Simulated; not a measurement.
**SrCl2 (fluorite (111) film, 2 layers): band gap by G0W0 on LDA**

How far does one-shot GW move the LDA gap of SrCl2 (fluorite (111) film, 2 layers)?

Program: an electronic-structure code. Level of theory: LDA, then G0W0 on it, plane waves, PAW. Results are calculated unless marked as measured.

## Step 1: Set-up

The cell holds 6 atoms: 4 Cl and 2 Sr. Its edges and angles: a = 4.933 Å, b = 4.933 Å, c = 39.300 Å, α = 90.0°, β = 90.0°, γ = 120.0°. It derives from SrCl2. Vacuum lies along c.

The start is a generated structure, not a measured one. The default PAW set here is soft_2. Its files were made with PBE. The Coulomb interaction is cut off across the vacuum.

## Step 2: Relaxing the structure

The structure is relaxed first.

This step: DFT, LDA, plane waves, PAW.

input.yaml

```yaml
crystal:
  lattice:
    - [4.9332718803, 0.0, 0.0]
    - [-2.4666359402, 4.2723387721, 0.0]
    - [0.0, 0.0, 39.3]
  atoms:
    - { symbol: Cl, position: [0.6666666667, 0.3333333333, 0.5256234073] }
    - { symbol: Sr, position: [0.0, 0.0, 0.5512468145] }
    - { symbol: Cl, position: [0.3333333333, 0.6666666667, 0.5768702218] }
    - { symbol: Cl, position: [0.3333333333, 0.6666666667, 0.4231297782] }
    - { symbol: Sr, position: [0.6666666667, 0.3333333333, 0.4487531855] }
    - { symbol: Cl, position: [0.0, 0.0, 0.4743765927] }
  periodic: [true, true, false]
kpoints:
  mp_grid: { grid: [6, 6, 1] }
hamiltonian:
  xc: lda
scf:
  occupations: { method: fermi_dirac, width: 0.02 }
relax:
  f_tol: 0.02
  max_steps: 100
```

Launch:

```sh
$ dft run input.yaml --threads 4 --pin off --max-ram 17510MiB --backend cpu --events-out ev --progress --plain --runs-dir out
```

Numbers of over 12 decimals in the logs are rounded to 6 here.

The log of the run:

```text
Engine: dft, aarch64-unknown-linux-gnu
Pseudopotentials: kind: paw
Pseudopotential: Cl, paw, valence charge 7, recommended cutoff 420 eV (normal), Cl.paw
Pseudopotential: Sr, paw, valence charge 10, recommended cutoff 420 eV (normal), Sr.paw
Functional definition: SPW92
  exchange = slater_x
  correlation = pw_c
Crystal: 6 atoms, lattice volume = 828.311 Å³
Basis set: ecut = 420 eV, 16205 PW (Γ)
Bands: 30, of which v1, the nominal top of the filled ones, is band 24 counted from 1 (23 counted from 0)
Symmetry: 12 space group operations
Space group: P-3m1 (ITA 164), of the structure as read, at distance tolerance 9.4e-5 Å
k-points: 7 of 36
Non-local potential: Cl, projectors of the file, l = 0: 2, l = 1: 2, l = 2: 2
Non-local potential: Sr, projectors of the file, l = 0: 3, l = 1: 2, l = 2: 2
PAW form: soft (Blöchl's): semilocal exchange-correlation on the pseudo side does not see the compensation charge
PAW frozen core: Cl, regenerated for the run's functional, and the local potential with it (the file was generated under x = pbe(κ = 0.804, μ = 0.219515), c = pbe(β = 0.066725))
PAW frozen core: Sr, regenerated for the run's functional, and the local potential with it (the file was generated under x = pbe(κ = 0.804, μ = 0.219515), c = pbe(β = 0.066725))
PAW one-centre angular grid: Cl, 110 points (default); XC on 64 Gauss nodes
PAW one-centre angular grid: Sr, 110 points (default); XC on 64 Gauss nodes
Initial density: superposition of atomic densities (neutral atoms: chi_scale 0, normalization atom), corrected by the library's trained network
Initial wavefunctions: pseudopotential atomic-orbital guess
Functional: x = slater, c = lda
SCF iter   1: F=—  HF=-11079.247408 eV  |F-HF|=—  |Δ(HF+E_count)|=         —  Δρ=2.77e-3  dr2=7.02e-2  ethr=1.77e-3  ⟨swp⟩=21.1  Hψ=2139  notcnv=0
preconditioner: auto → Resta (q_TF=auto, 1.697 Å⁻¹)  ε∞=1.4  [insulator: Δε(μ)=4.753 eV  Ē_g=13.103 eV  σ=0.020 eV  W_gap=1.00  n_scr=86 (ndim 8)  ℏωp=8.6 eV  f_vac=0.766  D(μ)=0.00/eV (n_scr^D=0)  ε∞_Penn≈1.4  vacuum switching on, ρ_ref=1.2e-2 e/Å³]
SCF iter   2: F=—  HF=-11079.230742 eV  |F-HF|=—  |Δ(HF+E_count)|=   1.67e-2  Δρ=1.24e-3  dr2=6.00e-3  ethr=1.46e-4  ⟨swp⟩=4.7  Hψ=555  notcnv=0  defer=8
SCF iter   3: F=—  HF=-11079.229870 eV  |F-HF|=—  |Δ(HF+E_count)|=   8.72e-4  Δρ=4.15e-4  dr2=9.41e-4  ethr=1.25e-5  ⟨swp⟩=2.7  Hψ=392  notcnv=0  defer=8
SCF iter   4: F=—  HF=-11079.229761 eV  |F-HF|=—  |Δ(HF+E_count)|=   1.09e-4  Δρ=4.79e-5  dr2=1.88e-5  ethr=1.96e-6  ⟨swp⟩=2.6  Hψ=395  notcnv=0  defer=8
iter 5 did not close the SCF: its close was put off for the readings that it lacked (scf_convergence_deferred on its scf_iter line)
SCF iter   5: F=-11079.229758 eV  HF=-11079.229759 eV  |F-HF|=1.15e-6  |Δ(HF+E_count)|=   1.45e-6  Δρ=1.55e-5  dr2=2.10e-6  ethr=3.92e-8  ⟨swp⟩=3.6  Hψ=478  notcnv=0  defer=8
SCF iter   6: F=-11079.229759 eV  HF=-11079.229759 eV  |F-HF|=6.40e-8  |Δ(HF+E_count)|=   2.92e-7  Δρ=6.70e-6  dr2=1.94e-7  ethr=4.38e-9  ⟨swp⟩=3.0  Hψ=921  notcnv=0
SCF 1 converged in 6 iterations: F = -11079.229759 eV  dr2 = 1.94e-7
  greatest PAW one-centre occupation: 0.986 electrons in one spin orbital (limit 2), on the Sr atom at site 4 (counted from 0), in its partial waves of l = 0
relax step   1: F+E_penalty+E_count = -11079.22975915 eV  Δ(F+E_penalty+E_count) = +0.000e0 eV  max|allowed force component| = 3.716e-1 eV/Å  Δτ_max = 0.0000 Å  (6 SCF iters, dr2 threshold 1.00e-5 eV, accepted)
[...]
relax step   2: F+E_penalty+E_count = -11079.29045602 eV  Δ(F+E_penalty+E_count) = -6.070e-2 eV  max|allowed force component| = 2.108e-1 eV/Å  Δτ_max = 0.1614 Å  (5 SCF iters, dr2 threshold 8.63e-6 eV, accepted)
[...]
relax step   3: F+E_penalty+E_count = -11079.30013249 eV  Δ(F+E_penalty+E_count) = -9.676e-3 eV  max|allowed force component| = 2.016e-2 eV/Å  Δτ_max = 0.0330 Å  (5 SCF iters, dr2 threshold 2.78e-6 eV, accepted)
[...]
relax step   4: F+E_penalty+E_count = -11079.30034330 eV  Δ(F+E_penalty+E_count) = -2.108e-4 eV  max|allowed force component| = 1.164e-3 eV/Å  Δτ_max = 0.0084 Å  (5 SCF iters, accepted)
SCF converged after 5 iterations
Free energy (F): -11079.300343 eV
Harris-Foulkes:  -11079.300343 eV  (|F-HF|=1.78e-9)
Internal energy: -11079.300343 eV  (E = F + TS)
E sigma→0 (E₀):  -11079.300343 eV
Fermi energy:    -4.664654 eV
--- Per-component energies (eV) ---
  E_band       = -779.535636
  E_kinetic    = 1134.260800
  E_local      = -75716.284270  (includes V_loc(G=0)·N_el)
  E_nonlocal   = 532.613368
  E_hartree    = 37079.663263
  E_xc         = -766.990659
  E_vxc        = -809.689810  (∫ρ·V_xc dr)
  E_paw        = -7695.270848  (= ΣΔE_a)
  E_vpaw       = -79.766622  (= ΣTr[D̂ρ^β])
  E_aug_tail   = 0.000394  (compensation charges beyond the density's cutoff)
  E_ewald      = 34351.357370
  E_core_change = 1.350238  (= ΣΔE_core)
  E_smearing   = -0.000000  (= −TS)
  E_closure    = 0.000000  (closes the sum)
  Σ components = -11079.300343   (vs F -11079.300343, Δ=0.00e0)
--- Forces (eV/Å), atoms counted from 1 ---
  atom   1  Cl     0.00000000     0.00000000    -0.00116395
  atom   2  Sr     0.00000000     0.00000000    -0.00097269
  atom   3  Cl    -0.00000000    -0.00000000    -0.00041362
  atom   4  Cl     0.00000000     0.00000000     0.00041362
  atom   5  Sr    -0.00000000    -0.00000000     0.00097269
  atom   6  Cl    -0.00000000    -0.00000000     0.00116395
  max |Σ_I F_I| component: 3.47e-18 eV/Å
--- Relaxed structure (4 steps of the walk, 4 accepted, 0 SCFs on fresh bases) ---
  F+E_penalty+E_count = -11079.30034330 eV   max|allowed force component| = 1.164e-3 eV/Å
  cell:  # Å, volume = 828.3107 Å³
    - [4.933272, 2.886745966544188e-11, 0.0]
    - [-2.466636, 4.272339, 0.0]
    - [0.0, 0.0, 39.3]
  atoms:
    - { symbol: Cl, position: [0.666667, 0.333333, 0.525002] }
    - { symbol: Sr, position: [1.0327703844090657e-18, 2.06554076881813e-18, 0.547744] }
    - { symbol: Cl, position: [0.333333, 0.666667, 0.572508] }
    - { symbol: Cl, position: [0.333333, 0.666667, 0.427492] }
    - { symbol: Sr, position: [0.666667, 0.333333, 0.452256] }
    - { symbol: Cl, position: [-1.8315931734168515e-19, -3.663186346833676e-19, 0.474998] }
```

The job ended after 10 s (4 threads of Arm Neoverse V1, shared host; peak memory 1 GiB).

The steps of the relaxation:

| step | energy less that of the first step (eV) | largest force component (eV/Å) |
| --- | --- | --- |
| 1 | 0.0000 | 0.3716 |
| 2 | -0.0607 | 0.2108 |
| 3 | -0.0704 | 0.0202 |
| 4 | -0.0706 | 0.0012 |

Forces are held to the 12 operations that the run works with; a distortion that breaks them can't arise in this run.

The atoms that moved most (Å):

| atom | dx | dy | dz | length |
| --- | --- | --- | --- | --- |
| Cl4 | 0.000 | 0.000 | 0.171 | 0.171 |
| Cl3 | 0.000 | 0.000 | -0.171 | 0.171 |
| Sr5 | 0.000 | 0.000 | 0.138 | 0.138 |
| Sr2 | 0.000 | 0.000 | -0.138 | 0.138 |
| Cl1 | 0.000 | 0.000 | -0.024 | 0.024 |
| Cl6 | 0.000 | 0.000 | 0.024 | 0.024 |

The relaxed structure:

```xyz
6
Lattice="4.9333 0.0000 0.0000 -2.4666 4.2723 0.0000 0.0000 0.0000 39.3000" Properties=species:S:1:pos:R:3
Cl    2.4666    1.4241   20.6326
Sr    0.0000    0.0000   21.5263
Cl    0.0000    2.8482   22.4996
Cl    0.0000    2.8482   16.8004
Sr    2.4666    1.4241   17.7737
Cl    0.0000    0.0000   18.6674
```

## Step 3: Bands along the symmetry lines

Levels along a band path and on the mesh show where this functional puts the band edges.

The cell differs from the one that the last finished run ended in (c 39.300 → 34.600 Å).

input.yaml

```yaml
crystal:
  lattice:
    - [4.9332718803, 0.0, 0.0]
    - [-2.4666359402, 4.2723387721, 0.0]
    - [0.0, 0.0, 34.6]
  atoms:
    - { symbol: Cl, position: [0.6666666667, 0.3333333333, 0.5283983779] }
    - { symbol: Sr, position: [0.0, 0.0, 0.5542290887] }
    - { symbol: Cl, position: [0.3333333333, 0.6666666667, 0.5823571795] }
    - { symbol: Cl, position: [0.3333333333, 0.6666666667, 0.4176428205] }
    - { symbol: Sr, position: [0.6666666667, 0.3333333333, 0.4457709113] }
    - { symbol: Cl, position: [0.0, 0.0, 0.4716016221] }
  periodic: [true, true, false]
kpoints:
  mp_grid: { grid: [6, 6, 1] }
  band_path:
    path:
      - [0, 0, 0]
      - [0.5, 0, 0]
      - [0.3333333333333, 0.3333333333333, 0]
      - [0, 0, 0]
    npoints: 10
hamiltonian:
  xc: lda
scf:
  occupations: { method: fermi_dirac, width: 0.02 }
  n_extra_bands: 6
output:
  eigenvalues: true
  forces: true
  stress: true
  write_density: true
  write_potential: true
  elf: true
  volumetric_format: npy
```

The log of the run:

```text
[...]
Crystal: 6 atoms, lattice volume = 729.251 Å³
Basis set: ecut = 420 eV, 14269 PW (Γ)
Bands: 30, of which v1, the nominal top of the filled ones, is band 24 counted from 1 (23 counted from 0)
Symmetry: 12 space group operations
[...]
k-points: 7 of 36
[...]
SCF iter   1: F=—  HF=-11079.315218 eV  |F-HF|=—  |Δ(HF+E_count)|=         —  Δρ=2.89e-3  dr2=6.09e-2  ethr=1.77e-3  ⟨swp⟩=20.3  Hψ=2177  notcnv=0
[...]
SCF iter   7: F=-11079.300334 eV  HF=-11079.300334 eV  |F-HF|=1.74e-8  |Δ(HF+E_count)|=   1.66e-8  Δρ=1.38e-6  dr2=2.31e-8  ethr=2.08e-10  ⟨swp⟩=13.0  Hψ=1856  notcnv=0
SCF 1 converged in 7 iterations: F = -11079.300334 eV  dr2 = 2.31e-8
[...]
NSCF: frozen V_eff on 31 k-points
WARN: The output density's exchange-correlation potential varies sharply where the density is thin. Do not read a vacuum level from v_tot or v_xc, or from such a field of the output density. On a cell that repeats whose density bears no net charge and no dipole along the vacuum's axis use v_es (v_loc + v_h of the components); under efield.dipole_correction with no amplitude use v_es + v_field, which holds any externa [...]
SCF converged after 7 iterations
Free energy (F): -11079.300334 eV
[...]
Internal energy: -11079.300334 eV  (E = F + TS)
E sigma→0 (E₀):  -11079.300334 eV
Fermi energy:    -4.664716 eV
[...]
--- Forces (eV/Å), atoms counted from 1 ---
  atom   1  Cl     0.00000000     0.00000000    -0.00113634
  atom   2  Sr     0.00000000     0.00000000    -0.00091592
  atom   3  Cl    -0.00000000    -0.00000000    -0.00050450
  atom   4  Cl     0.00000000     0.00000000     0.00050450
  atom   5  Sr    -0.00000000    -0.00000000     0.00091592
  atom   6  Cl     0.00000000    -0.00000000     0.00113634
  max |Σ_I F_I| component: 2.89e-18 eV/Å
--- 2D stress c σ (N/m, compression-positive) ---
       -2.978118       0.000000       0.000000
        0.000000      -2.978118       0.000000
        0.000000       0.000000       0.000000
  P = ½ c Tr σ = -2.9781 N/m
--- Band table (eV; the first three rows and the last of 7) ---
  k-point 0: bands = [... 20 lower, -7.7114, -7.6012, -7.4450, -7.4450, -2.1770, -1.4734 (-1.4734°), -1.1147, -1.1147, ... 2 higher]
  k-point 1: bands = [... 20 lower, -7.6400, -7.5141, -7.4621, -7.4111, -1.7791, -1.3330 (-1.3330°), -0.9720 (-0.9720°), -0.9648 (-0.9648°), ... 2 higher]
  k-point 2: bands = [... 20 lower, -7.5605, -7.5429, -7.4554, -7.2400, -1.4430, -1.0492 (-1.0492°), -0.8418 (-0.8418°), -0.7675 (-0.7675°), ... 2 higher]
  k-point 6: bands = [... 20 lower, -7.5036, -7.4627, -7.4627, -7.2301, -1.2475, -0.8576, -0.8576, -0.3939, ... 2 higher]
  ° read free of the cell's end (the report's vacuum.weakly_bound_levels)
```

Run time: 10 s. Hardware: 4 threads; peak memory 0.96 GiB.

This step gave:

```
filled bands                    : 24
gap                             : 5.010 eV
valence top at                  : M
conduction bottom at            : Γ
least direct gap                : 5.268 eV
cell height                     : 34.6 Å
thickness between outer atoms   : 5.699 Å
ionisation potential (top face) : 7.187 eV
electron affinity (top face)    : 2.177 eV
```

Over mesh and path the gap is 5.010 eV, from k = (0.500, 0.000, 0.000) to k = Γ. The least direct gap found is 5.268 eV, at k = Γ. The program's warnings for this run: xc potential rough in thin density.

Electronic bands along the path, in eV, zero at the top of the highest nominally filled band:

| point | band 21 | band 22 | band 23 | band 24 | band 25 | band 26 | band 27 | band 28 |
| --- | --- | --- | --- | --- | --- | --- | --- | --- |
| Γ | -0.52 | -0.41 | -0.26 | -0.26 | 5.01 | 5.71 | 6.07 | 6.07 |
| halfway | -0.39 | -0.31 | -0.30 | -0.14 | 5.71 | 5.99 | 6.23 | 6.31 |
| M | -0.46 | -0.43 | -0.17 | 0.00 | 5.59 | 6.26 | 6.54 | 6.58 |
| halfway | -0.48 | -0.27 | -0.19 | -0.03 | 5.79 | 6.32 | 6.34 | 6.65 |
| K | -0.32 | -0.28 | -0.28 | -0.04 | 5.94 | 6.33 | 6.33 | 6.79 |
| halfway | -0.51 | -0.32 | -0.22 | -0.12 | 5.87 | 6.12 | 6.13 | 6.37 |
| Γ | -0.52 | -0.41 | -0.26 | -0.26 | 5.01 | 5.71 | 6.07 | 6.07 |

Electrostatic potential energy in the ca plane at fractional y = 0.000, with atoms of Sr and Cl within 0.2 Å of it. With pseudopotentials it is smooth inside the atoms' cores, unlike the true potential.

Ten even steps from '0' (-51 eV) to '9' (0 eV), each cell a mean:
```
99999999999999999999999840005886100037899999
99999999999999999999999974358997511268999999
99999999999999999999999998889998876789999999
99999999999999999999999999999999988899999999
99999999999999999999999999999999999999999999
99999999999999999999999889999999999999999999
99999999999999999999999889999999999999999999
99999999999999999999999999999999999999999999
99999999999999999999999999999999999999999999
99999999999999999999999999999999888889999999
99999999999999999999999987679998744578999999
99999999999999999999999961027987300057899999
99999999999999999999999830004886100037899999
```
Columns run along c (16.0 Å, from fractional 0.20 to 0.66 of the cell; values clipped at the 3rd and 97th percentile), rows up along a (4.9 Å). Atoms in or near the plane, at fractional coordinates: Sr at (0.55, 0.00), Cl at (0.47, 0.00).

Valence density in the ca plane at fractional y = 0.000, with atoms of Sr and Cl within 0.2 Å of it. It is the smooth field of the valence electrons, not physical close to the nuclei.

Values in e/Å³, 7 rows by 16 columns, each cell a mean:
```
0.0 0.0 0.0 0.0 0.0 0.0 0.0 0.0 0.4 1.4 0.7 0.6 2.2 0.5 0.0 0.0
0.0 0.0 0.0 0.0 0.0 0.0 0.0 0.0 0.1 0.4 0.1 0.1 0.4 0.1 0.0 0.0
0.0 0.0 0.0 0.0 0.0 0.0 0.0 0.1 0.1 0.1 0.0 0.1 0.1 0.1 0.0 0.0
0.0 0.0 0.0 0.0 0.0 0.0 0.0 0.1 0.1 0.0 0.0 0.1 0.1 0.1 0.0 0.0
0.0 0.0 0.0 0.0 0.0 0.0 0.0 0.1 0.1 0.1 0.0 0.1 0.1 0.1 0.0 0.0
0.0 0.0 0.0 0.0 0.0 0.0 0.0 0.0 0.1 0.7 0.3 0.2 0.8 0.2 0.0 0.0
0.0 0.0 0.0 0.0 0.0 0.0 0.0 0.0 0.4 1.3 0.9 0.8 2.3 0.7 0.0 0.0
```
Columns run along c (16.0 Å, from fractional 0.20 to 0.66 of the cell), rows up along a (4.9 Å). Atoms in or near the plane, at fractional coordinates: Sr at (0.55, 0.00), Cl at (0.47, 0.00).

[end of part 1 of 2]

[Paths, hosts, dates, memory and timing lines, banners, echoed tables and standing remarks are left out of the program output.]

[Logs are printed without paths, hosts, clocks, repeated set-up lines and the standing remarks that a program may print on its own settings, such as how far it seeks lower states.]

[Runs of the session that timed out or met a known fault of the program may be left out.]

[Cells called generated may have been cut or substituted from an entry of the Crystallography Open Database or the Materials Project.]

[Hosts, paths, dates, database ids (printed as entryN), source tags and the programs' standing remarks are cut or masked in the printed files.]
